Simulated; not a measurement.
Entries from a set of simulations; values are calculated unless marked as measured.

### Ti2NO2 monolayer: from the cell to its phonons

The cell holds 5 atoms: 1 N, 2 Ti and 2 O. Cell: a = 2.963 Å, b = 2.963 Å, c = 32.600 Å, α = 90.0°, β = 90.0°, γ = 120.0°. Vacuum lies along c.

| Property | Result |
| --- | --- |
| method | DFT PBEsol, scalar-relativistic, plane waves, PAW |
| program | unnamed code |
| settings of one run | cutoff 420 eV, 20×20×1 k-mesh, 4×4×1 q-mesh, Methfessel-Paxton occupations, smearing width 0.15 eV |
| cost | 5 runs, 17 min in all on 8 threads of Arm Neoverse V2, shared host (the runs of this entry) |
| notes | This run has no spin polarisation, although Ti can carry a moment. Values taken over the cell’s volume include its vacuum. The program’s warnings: symmetry narrowed by fft grid and vibrations at or below zero. With no gap, or one that is small against the smearing, the frequencies hang on the k mesh and the smearing, most of all near Kohn anomalies. The phonon runs are without spin polarisation, although the cell has an odd electron count. In a sheet or slab the interpolated bending branch near Γ is rough, since the rotational sum rule isn’t imposed. The starting cell was built on a prototype and not taken from a measurement. These are harmonic frequencies at zero temperature: anharmonic shifts, linewidths and thermal expansion are left out. |
| space group after relaxation (within 0.01 Å) | P-3m1 |
| area per atom | 1.52 Å² |
| electronic character | no gap on this mesh |
| highest optical mode at the zone centre (no LO-TO term) | 667 cm⁻¹ |
| lowest optical zone-centre mode | -114 cm⁻¹ |
| lowest mode on the q mesh (acoustic modes at Γ apart) | -248 cm⁻¹ |
| highest frequency on the path or at a solved wavevector | 667 cm⁻¹ |
| imaginary modes on the 4×4×1 q mesh | yes |

Modes are clearly imaginary (beyond 10i cm⁻¹) at 3 of the 4 irreducible wavevectors, most at q = (0, 0.25, 0) (247.9i cm⁻¹), so this structure is not a minimum of the energy. The optical modes at Γ span -114 to 667 cm⁻¹ (negative means imaginary).

[Hosts, paths, dates, database ids (printed as entryN), source tags and the programs' standing remarks are cut or masked in the printed files.]
